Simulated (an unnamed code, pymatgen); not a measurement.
# Powder pattern of MgAgCl3

Space group Pm-3m (no. 221), a = 4.8259 Å.

| site | atom | x | y | z |
| --- | --- | --- | --- | --- |
| 1a | Ag | 0 | 0 | 0 |
| 3c | Cl | 1/2 | 1/2 | 0 |
| 1b | Mg | 1/2 | 1/2 | 1/2 |

The structure is made up (other elements in a known structure type) and was relaxed with DFT (PBEsol) in that symmetry; it need not be stable.

Give the powder pattern for Cr Kα (mean) X-rays, λ = 2.291 Å, 2θ from 0° to 80° (lines of intensity 1 or more; isotropic B of 0.84 Å² (Ag), 1.19 Å² (Cl) and 0.9 Å² (Mg)).

| 2θ (°) | d (Å) | I | hkl |
| --- | --- | --- | --- |
| 27.462 | 4.8259 | 19.8 | 100 |
| 39.228 | 3.4124 | 74.6 | 110 |
| 48.551 | 2.7862 | 100.0 | 111 |
| 56.683 | 2.4130 | 74.1 | 200 |
| 64.114 | 2.1582 | 9.8 | 210 |
| 71.101 | 1.9702 | 28.3 | 211 |

The strongest lines are 111 at 48.55°, 110 at 39.23° and 200 at 56.68°. These are simulated lines (pymatgen; kinematic powder X-ray diffraction, neutral independent atoms without anomalous dispersion, Lorentz-polarisation factor of an unpolarised beam without monochromator).

Intensity goes as |F|² × multiplicity × Lorentz-polarisation factor, with F = Σ f exp(−B s²) × Σ exp 2πi(hx + ky + lz) over the elements, s = sin θ/λ (f in electrons):

| hkl | s (Å⁻¹) | Ag: f·T × phase sum | Cl: f·T × phase sum | Mg: f·T × phase sum | abs F | m | LP | I |
| --- | --- | --- | --- | --- | --- | --- | --- | --- |
| 111 | 0.179 | 38.36 × (1.00) | 12.15 × (3.00) | 8.78 × (-1.00) | 66.0 | 8 | 9.3 | 100.0 |
| 200 | 0.207 | 36.40 × (1.00) | 11.19 × (3.00) | 8.31 × (1.00) | 78.3 | 6 | 6.6 | 74.1 |
| 100 | 0.104 | 43.38 × (1.00) | 14.93 × (-1.00) | 10.29 × (-1.00) | 18.2 | 6 | 32.7 | 19.8 |

For 111, |F| is 79 % of what all atoms in phase would give; for 100 it is 18 %.

Measured cost of the runs behind these results (MgAgCl3), all on 4 threads of Intel Xeon Platinum 8559C (Emerald Rapids), shared host:

| program | run | level | atoms | k-mesh | cutoff | wall time |
| --- | --- | --- | --- | --- | --- | --- |
| pymatgen | X-ray powder pattern | – | – | – | – | 1.2 s |
| unnamed code | cell relaxation | PBEsol | 5 | 6×6×6 | 420 eV | 3.7 s |

[A formula made up here can match a known compound.]
